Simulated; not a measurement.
# Cost against accuracy for a junction: linear W chain, part 2 of 4

How cheap may the settings be?

DFT PBE, plane waves, PAW; relaxation of a chain's period (the session's first sound run).

So far. Step 2 (Relaxation of atoms and period): The cell's length comes to 2.293 Å with no moment. That is -24 % against the start, more than a small adjustment.

## Step 3: The open system, lattice sites 14, setting base run

This step: DFT PBE, plane waves, PAW; transmission of a junction in a chain.

System of this step: linear W chain, one atom replaced by Si. The cell holds 14 atoms: 13 W and 1 Si. Cell: a = 7.500 Å, b = 7.500 Å, c = 31.185 Å, α = 90.0°, β = 90.0°, γ = 90.0°. Vacuum lies along a and b. The structure's axis is c.

The base run has 14 atoms, a box of 7.5 Å, 420 eV and a smearing of 0.05 eV. The cell is read as a scatterer between two semi-infinite leads, named by two sites one period apart, and the states in its potential are matched to the leads' at each energy.

input.yaml

```yaml
crystal:
  lattice:
    - [7.5, 0.0, 0.0]
    - [0.0, 7.5, 0.0]
    - [0.0, 0.0, 31.1846573983]
  atoms:
    - { symbol: W, position: [0.5, 0.5, 0.0] }
    - { symbol: W, position: [0.5, 0.5, 0.073531254] }
    - { symbol: W, position: [0.5, 0.5, 0.147062508] }
    - { symbol: W, position: [0.5, 0.5, 0.220593761] }
    - { symbol: W, position: [0.5, 0.5, 0.294125015] }
    - { symbol: W, position: [0.5, 0.5, 0.367656269] }
    - { symbol: W, position: [0.5, 0.5, 0.441187523] }
    - { symbol: Si, position: [0.5, 0.5, 0.5] }
    - { symbol: W, position: [0.5, 0.5, 0.558812477] }
    - { symbol: W, position: [0.5, 0.5, 0.632343731] }
    - { symbol: W, position: [0.5, 0.5, 0.705874985] }
    - { symbol: W, position: [0.5, 0.5, 0.779406239] }
    - { symbol: W, position: [0.5, 0.5, 0.852937492] }
    - { symbol: W, position: [0.5, 0.5, 0.926468746] }
kpoints:
  mp_grid: { grid: [1, 1, 4] }
scf:
  occupations: { method: fermi_dirac, width: 0.05 }
hamiltonian:
  xc: pbe
output:
  transmission:
    e_range: [-2, 2]
    de: 0.035
    kmesh: [1, 1]
    reduced_basis: true
    leads: [[13, 0]]
  write_potential: true
  write_density: true
  volumetric_format: npy
```

On the command line:

```sh
$ dft run input.yaml --threads 4 --pin off --max-ram 8192MiB --backend cpu --events-out ev --progress --plain --runs-dir out
```

Numbers of over 12 decimals in the logs are rounded to 6 here.

The log of the run:

```text
[...]
Crystal: 14 atoms, lattice volume = 1754.137 Å³
Basis set: ecut = 420 eV, 34345 PW (Γ)
Bands: 112, of which v1, the nominal top of the filled ones, is band 93 counted from 1 (92 counted from 0)
Symmetry: 16 space group operations
[...]
k-points: 3 of 4
[...]
SCF iter   1: F=—  HF=-135554.747003 eV  |F-HF|=—  |Δ(HF+E_count)|=         —  Δρ=6.30e-3  dr2=8.85e-1  ethr=1.77e-3  ⟨swp⟩=9.0  Hψ=1398  notcnv=0
[...]
SCF iter  10: F=-135555.133000 eV  HF=-135555.133000 eV  |F-HF|=1.58e-8  |Δ(HF+E_count)|=   1.60e-9  Δρ=6.00e-7  dr2=2.39e-8  ethr=5.38e-11  ⟨swp⟩=2.7  Hψ=910  notcnv=0
SCF 1 converged in 10 iterations: F = -135555.133000 eV  dr2 = 2.39e-8
[...]
transmission: 39 of 234 steps passed
transmission: 78 of 234 steps passed
[...]
transmission: 234 of 234 steps passed
WARN: The output density's exchange-correlation potential varies sharply where the density is thin. Do not read a vacuum level from v_tot or v_xc, or from such a field of the output density. On a cell that repeats whose density bears no net charge and no dipole along the vacuum's axis use v_es (v_loc + v_h of the components); under efield.dipole_correction with no amplitude use v_es + v_field, which holds any externa [...]
SCF converged after 10 iterations
Free energy (F): -135555.133000 eV
[...]
Internal energy: -135554.908984 eV  (E = F + TS)
E sigma→0 (E₀):  -135555.020992 eV
Entropy (-TS):   -0.224016 eV (-16.001 meV/atom)
Fermi energy:    -1.324535 eV
[...]
--- Band table (eV) ---
  k-point 0: bands = [... 89 lower, -1.6248, -1.5999, -1.4969, -1.4725, -1.2210, -1.2013, -1.1509, -1.0368, ... 15 higher]
  k-point 1: bands = [... 89 lower, -1.6428, -1.5088, -1.4699, -1.4467, -1.2559, -1.2348, -1.0925, -1.0004, ... 15 higher]
  k-point 2: bands = [... 89 lower, -1.4185, -1.3808, -1.3808, -1.2908, -1.2735, -1.2735, -1.2684, -1.1768, ... 15 higher]
--- Transmission ---
  basis      : 497 plane waves across, 39 finite elements along
  points     : 1, standing for a mesh of 1 x 1
  filling    : by the input's occupations and mesh, since the crystals that have channels conduct as metals do. If one of these is a semiconductor, that mesh has misplaced its level
  energies   : 115 from -2.000000 to 1.990000 eV about the Fermi level, 0.035000 eV apart; the leads are filled to 0.000000 eV, and channels, transmission and decay are at -0.005000 eV
  crystal 0  : W1, at the sites [13, 0], period 2.2930 Å, over 29.81 Å; its Hamiltonian steps by up to 10.3 meV
    offset         : up to 0.0000 Å between an atom of the period and one for which it stands
    filled         : 2.7 meV over the level at which it is neutral
    channels       : 6.000000e0 a spin
    conductance    : 8.2646e14 S/m² at 300 K; may be off by some 0.0 % by where its bands' edges are placed, 0.0 % from the distance to neutral
  junction   : crystal 0 to crystal 0, 0.45 to 29.34 Å
    transmission   : 3.357923e0 a spin
    error estimate : 8.891006e-4 a spin from the reduction of the transverse basis, at the most 2.894901e-3 at 1.675000 eV
    conductance    : 4.6152e14 S/m² at 300 K (4.6145e14 on every other energy)
    error estimate : 0.0 % from the energy spacing and 0.0 % from band edges of the leads and from resonances (wavevectors taken as independent; lower de), 0.0 % from the reduction of the transverse basis, 0.2 % from the steps of its leads' Hamiltonians or their offsets (lay more layers), 0.0 % from the distance to neutral
    resistance     : 9.5681e-4 Ω µm² beyond half of each lead's own
```

Run time: 36 s. Hardware: 4 threads of Intel Xeon Platinum 8488C (Sapphire Rapids), shared host; peak memory 3 GiB; 2.1 min of CPU time.

In the SCF lines HF is the Harris–Foulkes energy and dr2 the Hartree energy of the density residual, in eV; the loop may stop once dr2 is under the threshold and the program's other checks hold. Hψ counts applications of the Hamiltonian.

Numbers from this step:

```
energy at zero smearing                                      : -135555.0210 eV
transmission at the energy nearest the Fermi level, one spin : 3.358
channels at the energy nearest the Fermi level, one spin     : 6
step of the lead's Hamiltonian                               : 10.3 meV
conductance of the lead as this run defines it               : 6.000 G₀
conductance of the junction                                  : 3.351 G₀
```

Table of transmission, one spin by energy, zero at the Fermi level:

| energy (eV) | transmission, one spin |
| --- | --- |
| -2.000 | 2.96 |
| -1.895 | 2.95 |
| -1.790 | 2.94 |
| -1.685 | 2.93 |
| -1.615 | 2.92 |
| -1.510 | 2.91 |
| -1.405 | 2.89 |
| -1.300 | 2.88 |
| -1.195 | 2.87 |
| -1.090 | 2.86 |
| -0.985 | 2.86 |
| -0.915 | 2.86 |
| -0.810 | 2.87 |
| -0.705 | 2.89 |
| -0.600 | 2.93 |
| -0.495 | 3.01 |
| -0.390 | 3.06 |
| -0.285 | 3.13 |
| -0.215 | 3.20 |
| -0.110 | 3.31 |
| -0.005 | 3.36 |
| 0.100 | 3.33 |
| 0.205 | 3.29 |
| 0.310 | 3.26 |
| 0.415 | 3.24 |
| 0.485 | 3.23 |
| 0.590 | 3.22 |
| 0.695 | 3.21 |
| 0.800 | 3.20 |
| 0.905 | 3.22 |
| 1.010 | 3.24 |
| 1.115 | 3.25 |
| 1.185 | 3.24 |
| 1.290 | 3.21 |
| 1.395 | 3.15 |
| 1.500 | 3.09 |
| 1.605 | 2.97 |
| 1.710 | 2.80 |
| 1.815 | 2.58 |
| 1.885 | 2.32 |

The open channels of the lead, one spin by energy, zero at the Fermi level:

| energy (eV) | open channels of the lead, one spin |
| --- | --- |
| -2.00 | 4 |
| -1.90 | 4 |
| -1.79 | 4 |
| -1.69 | 4 |
| -1.58 | 4 |
| -1.48 | 4 |
| -1.37 | 4 |
| -1.23 | 4 |
| -1.12 | 4 |
| -1.02 | 4 |
| -0.92 | 4 |
| -0.81 | 4 |
| -0.70 | 5 |
| -0.60 | 6 |
| -0.49 | 6 |
| -0.39 | 6 |
| -0.28 | 6 |
| -0.18 | 6 |
| -0.07 | 6 |
| -0.01 | 6 |
| 0.07 | 6 |
| 0.17 | 6 |
| 0.28 | 6 |
| 0.38 | 6 |
| 0.48 | 6 |
| 0.59 | 6 |
| 0.69 | 6 |
| 0.80 | 6 |
| 0.91 | 6 |
| 1.01 | 6 |
| 1.11 | 6 |
| 1.22 | 6 |
| 1.36 | 6 |
| 1.47 | 6 |
| 1.57 | 6 |
| 1.68 | 6 |
| 1.78 | 4 |
| 1.89 | 4 |
| 1.99 | 4 |

By hand: the program gives 4.6152 × 10^14 S/m² over the cell's cross-section of 56.25 Å² = 5.625 × 10^-19 m², so one cell conducts 2.596 × 10^-4 S. Divided by G0 = 2e²/h = 7.748 × 10^-5 S this is 3.35 G0, a resistance of 3.85 kΩ.

The conductance is 3.35 G₀, with 6 channels a spin open in the lead. The lead's Hamiltonian steps by 10.3 meV, which the program lets pass, though it counts in the error estimate.

## Step 4: Transmission between the leads, lattice sites 8, k-mesh 1×1×7

System of this step: linear W chain, one atom replaced by Si. The cell holds 8 atoms: 7 W and 1 Si. Its edges and angles: a = 7.500 Å, b = 7.500 Å, c = 17.426 Å, α = 90.0°, β = 90.0°, γ = 90.0°. Vacuum lies along a and b. The structure's axis is c.

From the base run, the number of lead atoms is changed: the potential has to level off between the scatterer and its image for the ends to act as leads. Against the base run, the mesh along the wire has 7 points against 4.

input.yaml

```yaml
crystal:
  lattice:
    - [7.5, 0.0, 0.0]
    - [0.0, 7.5, 0.0]
    - [0.0, 0.0, 17.4263756562]
  atoms:
    - { symbol: W, position: [0.5, 0.5, 0.0] }
    - { symbol: W, position: [0.5, 0.5, 0.131584846] }
    - { symbol: W, position: [0.5, 0.5, 0.263169692] }
    - { symbol: W, position: [0.5, 0.5, 0.394754538] }
    - { symbol: Si, position: [0.5, 0.5, 0.5] }
    - { symbol: W, position: [0.5, 0.5, 0.605245462] }
    - { symbol: W, position: [0.5, 0.5, 0.736830308] }
    - { symbol: W, position: [0.5, 0.5, 0.868415154] }
kpoints:
  mp_grid: { grid: [1, 1, 7] }
scf:
  occupations: { method: fermi_dirac, width: 0.05 }
hamiltonian:
  xc: pbe
output:
  transmission:
    e_range: [-2, 2]
    de: 0.035
    kmesh: [1, 1]
    reduced_basis: true
    leads: [[7, 0]]
  write_potential: true
  write_density: true
  volumetric_format: npy
```

The log of the run:

```text
[...]
Crystal: 8 atoms, lattice volume = 980.234 Å³
Basis set: ecut = 420 eV, 19219 PW (Γ)
Bands: 62, of which v1, the nominal top of the filled ones, is band 51 counted from 1 (50 counted from 0)
Symmetry: 16 space group operations
[...]
k-points: 4 of 7
[...]
SCF iter   1: F=—  HF=-73280.057849 eV  |F-HF|=—  |Δ(HF+E_count)|=         —  Δρ=5.82e-3  dr2=4.64e-1  ethr=1.77e-3  ⟨swp⟩=7.8  Hψ=1143  notcnv=0
[...]
SCF iter  11: F=-73280.262426 eV  HF=-73280.262426 eV  |F-HF|=6.81e-9  |Δ(HF+E_count)|=   1.19e-7  Δρ=9.05e-7  dr2=2.47e-8  ethr=9.80e-11  ⟨swp⟩=3.0  Hψ=464  notcnv=0
SCF 1 converged in 11 iterations: F = -73280.262426 eV  dr2 = 2.47e-8
[...]
transmission: 22 of 132 steps passed
transmission: 44 of 132 steps passed
[...]
transmission: 132 of 132 steps passed
[...]
SCF converged after 11 iterations
Free energy (F): -73280.262426 eV
[...]
Internal energy: -73280.087210 eV  (E = F + TS)
E sigma→0 (E₀):  -73280.174818 eV
Entropy (-TS):   -0.175215 eV (-21.902 meV/atom)
Fermi energy:    -1.414753 eV
[...]
--- Band table (eV) ---
  k-point 0: bands = [... 47 lower, -1.7430, -1.5345, -1.5178, -1.4912, -0.9907, -0.9740, -0.9366, -0.9366, ... 7 higher]
  k-point 1: bands = [... 47 lower, -1.7533, -1.5446, -1.4998, -1.4740, -1.1920, -1.1920, -1.0154, -0.9977, ... 7 higher]
  k-point 2: bands = [... 47 lower, -1.7741, -1.5237, -1.5237, -1.4592, -1.4350, -1.4168, -1.0682, -1.0484, ... 7 higher]
  k-point 3: bands = [... 47 lower, -1.8416, -1.8168, -1.7894, -1.4238, -1.4011, -1.2382, -1.1116, -1.0901, ... 7 higher]
--- Transmission ---
  basis      : 497 plane waves across, 22 finite elements along
  points     : 1, standing for a mesh of 1 x 1
[...]
filled         : 40.3 meV under the level at which it is neutral
    channels       : 6.000000e0 a spin
[...]
junction   : crystal 0 to crystal 0, 0.45 to 15.58 Å
    transmission   : 3.244588e0 a spin
[...]
conductance    : 4.4683e14 S/m² at 300 K (4.4684e14 on every other energy)
[...]
resistance     : 1.0280e-3 Ω µm² beyond half of each lead's own
```

Wall time 20 s (4 threads); peak memory 1.5 GiB.

The run finished; it serves as a test, and its numbers are not taken as the result.

## Step 5: Transmission, lattice sites 10, k-mesh 1×1×6

System of this step: linear W chain, one atom replaced by Si. The cell holds 10 atoms: 9 W and 1 Si. Cell: a = 7.500 Å, b = 7.500 Å, c = 22.012 Å, α = 90.0°, β = 90.0°, γ = 90.0°. Vacuum lies along a and b. The structure's axis is c.

From the base run, the number of lead atoms is changed: the potential has to level off between the scatterer and its image for the ends to act as leads. Against the base run, the mesh along the wire has 6 points against 4.

input.yaml

```yaml
crystal:
  lattice:
    - [7.5, 0.0, 0.0]
    - [0.0, 7.5, 0.0]
    - [0.0, 0.0, 22.0124695702]
  atoms:
    - { symbol: W, position: [0.5, 0.5, 0.0] }
    - { symbol: W, position: [0.5, 0.5, 0.104170364] }
    - { symbol: W, position: [0.5, 0.5, 0.208340727] }
    - { symbol: W, position: [0.5, 0.5, 0.312511091] }
    - { symbol: W, position: [0.5, 0.5, 0.416681454] }
    - { symbol: Si, position: [0.5, 0.5, 0.5] }
    - { symbol: W, position: [0.5, 0.5, 0.583318546] }
    - { symbol: W, position: [0.5, 0.5, 0.687488909] }
    - { symbol: W, position: [0.5, 0.5, 0.791659273] }
    - { symbol: W, position: [0.5, 0.5, 0.895829636] }
kpoints:
  mp_grid: { grid: [1, 1, 6] }
scf:
  occupations: { method: fermi_dirac, width: 0.05 }
hamiltonian:
  xc: pbe
output:
  transmission:
    e_range: [-2, 2]
    de: 0.035
    kmesh: [1, 1]
    reduced_basis: true
    leads: [[9, 0]]
  write_potential: true
  write_density: true
  volumetric_format: npy
```

The log of the run:

```text
[...]
Crystal: 10 atoms, lattice volume = 1238.201 Å³
Basis set: ecut = 420 eV, 24209 PW (Γ)
Bands: 78, of which v1, the nominal top of the filled ones, is band 65 counted from 1 (64 counted from 0)
Symmetry: 16 space group operations
[...]
k-points: 4 of 6
[...]
basis      : 497 plane waves across, 28 finite elements along
  points     : 1, standing for a mesh of 1 x 1
[...]
filled         : 25.6 meV under the level at which it is neutral
    channels       : 6.000000e0 a spin
[...]
junction   : crystal 0 to crystal 0, 0.45 to 20.17 Å
    transmission   : 3.267758e0 a spin
[...]
conductance    : 4.4988e14 S/m² at 300 K (4.4987e14 on every other energy)
[...]
resistance     : 1.0129e-3 Ω µm² beyond half of each lead's own
[key lines of the parts left out:]
SCF converged after 12 iterations
Free energy (F): -94038.514705 eV
Fermi energy:    -1.391028 eV
```

Elapsed: 25 s, on 4 threads; peak memory 2.1 GiB.

Side by side:

| quantity | unsound run | this run | difference |
| --- | --- | --- | --- |
| transmission at the energy nearest the Fermi level, one spin | 3.2446 | 3.2678 | -0.0232 |
| step of the lead's Hamiltonian (meV) | 17.7 | 23.7 | -6 |
| conductance of the junction (G₀) | 3.2439 | 3.2661 | -0.0221 |

The two runs differ clearly in the step of the lead's Hamiltonian: 17.7 meV against 23.7 meV.

The conductance is 3.27 G₀, with 6 channels a spin open in the lead. The conductance lies -2.5 % from that of the first transmission run. The lead's Hamiltonian steps by 23.7 meV, which the program lets pass, though it counts in the error estimate.

## Step 6: Transmission, lattice sites 22, k-mesh 1×1×3

System of this step: linear W chain, one atom replaced by Si. The cell holds 22 atoms: 21 W and 1 Si. Cell: a = 7.500 Å, b = 7.500 Å, c = 49.529 Å, α = 90.0°, β = 90.0°, γ = 90.0°. Vacuum lies along a and b. The structure's axis is c.

From the base run, the number of lead atoms is changed: the potential has to level off between the scatterer and its image for the ends to act as leads. Against the base run, the mesh along the wire has 3 points against 4.

input.yaml

```yaml
crystal:
  lattice:
    - [7.5, 0.0, 0.0]
    - [0.0, 7.5, 0.0]
    - [0.0, 0.0, 49.5290330545]
  atoms:
    - { symbol: W, position: [0.5, 0.5, 0.0] }
    - { symbol: W, position: [0.5, 0.5, 0.046297027] }
    - { symbol: W, position: [0.5, 0.5, 0.092594053] }
    - { symbol: W, position: [0.5, 0.5, 0.13889108] }
    - { symbol: W, position: [0.5, 0.5, 0.185188106] }
    - { symbol: W, position: [0.5, 0.5, 0.231485133] }
    - { symbol: W, position: [0.5, 0.5, 0.277782159] }
    - { symbol: W, position: [0.5, 0.5, 0.324079186] }
    - { symbol: W, position: [0.5, 0.5, 0.370376212] }
    - { symbol: W, position: [0.5, 0.5, 0.416673239] }
    - { symbol: W, position: [0.5, 0.5, 0.462970265] }
    - { symbol: Si, position: [0.5, 0.5, 0.5] }
    - { symbol: W, position: [0.5, 0.5, 0.537029735] }
    - { symbol: W, position: [0.5, 0.5, 0.583326761] }
    - { symbol: W, position: [0.5, 0.5, 0.629623788] }
    - { symbol: W, position: [0.5, 0.5, 0.675920814] }
    - { symbol: W, position: [0.5, 0.5, 0.722217841] }
    - { symbol: W, position: [0.5, 0.5, 0.768514867] }
    - { symbol: W, position: [0.5, 0.5, 0.814811894] }
    - { symbol: W, position: [0.5, 0.5, 0.86110892] }
    - { symbol: W, position: [0.5, 0.5, 0.907405947] }
    - { symbol: W, position: [0.5, 0.5, 0.953702973] }
kpoints:
  mp_grid: { grid: [1, 1, 3] }
scf:
  occupations: { method: fermi_dirac, width: 0.05 }
hamiltonian:
  xc: pbe
output:
  transmission:
    e_range: [-2, 2]
    de: 0.035
    kmesh: [1, 1]
    reduced_basis: true
    leads: [[21, 0]]
  write_potential: true
  write_density: true
  volumetric_format: npy
```

The log of the run:

```text
[...]
Crystal: 22 atoms, lattice volume = 2786.008 Å³
Basis set: ecut = 420 eV, 54501 PW (Γ)
Bands: 179, of which v1, the nominal top of the filled ones, is band 149 counted from 1 (148 counted from 0)
Symmetry: 16 space group operations
[...]
k-points: 2 of 3
[...]
basis      : 497 plane waves across, 62 finite elements along
  points     : 1, standing for a mesh of 1 x 1
[...]
filled         : 0.7 meV over the level at which it is neutral
    channels       : 6.000000e0 a spin
[...]
junction   : crystal 0 to crystal 0, 0.45 to 47.68 Å
    transmission   : 3.340594e0 a spin
[...]
conductance    : 4.5874e14 S/m² at 300 K (4.5864e14 on every other energy)
[...]
resistance     : 9.6991e-4 Ω µm² beyond half of each lead's own
[key lines of the parts left out:]
SCF converged after 11 iterations
Free energy (F): -218588.200182 eV
Fermi energy:    -1.312631 eV
```

It took 58 s on 4 threads; peak memory 4.8 GiB.

The conductance is 3.33 G₀, with 6 channels a spin open in the lead. The conductance lies -0.6 % from that of the first transmission run. The lead's Hamiltonian steps by 7.7 meV, which the program lets pass, though it counts in the error estimate.

(Continued in part 3 of 4.)

[Logs are printed without paths, hosts, clocks, repeated set-up lines and the standing remarks that a program may print on its own settings, such as how far it seeks lower states.]

[Hosts, paths, dates, database ids (printed as entryN), source tags and the programs' standing remarks are cut or masked in the printed files.]
